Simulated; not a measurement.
Entries from a set of simulations; values are calculated unless marked as measured.

```xyz
6
Lattice="3.575 0.000 0.000 -1.787 3.096 0.000 0.000 0.000 8.774" Properties=species:S:1:pos:R:3 pbc="T T T" subject="Zn2CoS2O, from a guessed structure to a relaxed one" method="DFT, PBEsol, plane-wave PAW, files of the set soft_1, scalar-relativistic, ferromagnetic start, cell and ions relaxed at zero pressure; PAW set soft_1 (and 1 further level or step)" program="unnamed code" settings_of_one_run="cutoff 420 eV, 9×9×3 k-mesh, Fermi-Dirac occupations, smearing width 0.05 eV, collinear spin, PAW set soft 1, starting moments 0 0 2 0 0 0 μB" cost="2 runs, 87 s in all on 4 threads of Arm Neoverse V1, shared host (the runs of this entry)" notes="The run is spin-polarised, with a total moment of 3.00 μB a cell (absolute 3.01). Bands cross the Fermi level, so it is a metal or semimetal at this level. Semilocal functionals can close a small real gap, so this isn’t settled for compounds with anions." space_group_relaxed="P3m1" conventional_cell="a = 3.575, b = 3.575, c = 8.774 Å; α = 90.0°, β = 90.0°, γ = 120.0°" volume_per_atom="16.18 Å³ (guess 16.27)" total_moment="3.00 μB in the cell of 6 atoms"
Zn    0.000    2.064    6.125
Zn    1.787    1.032    2.907
Co    0.000    0.000    8.519
S     1.787    1.032    5.198
S     0.000    0.000    1.979
O     0.000    2.064    8.069
```

[Logs are printed without paths, hosts, clocks, repeated set-up lines and the standing remarks that a program may print on its own settings, such as how far it seeks lower states.]

[Hosts, paths, dates, database ids (printed as entryN), source tags and the programs' standing remarks are cut or masked in the printed files.]
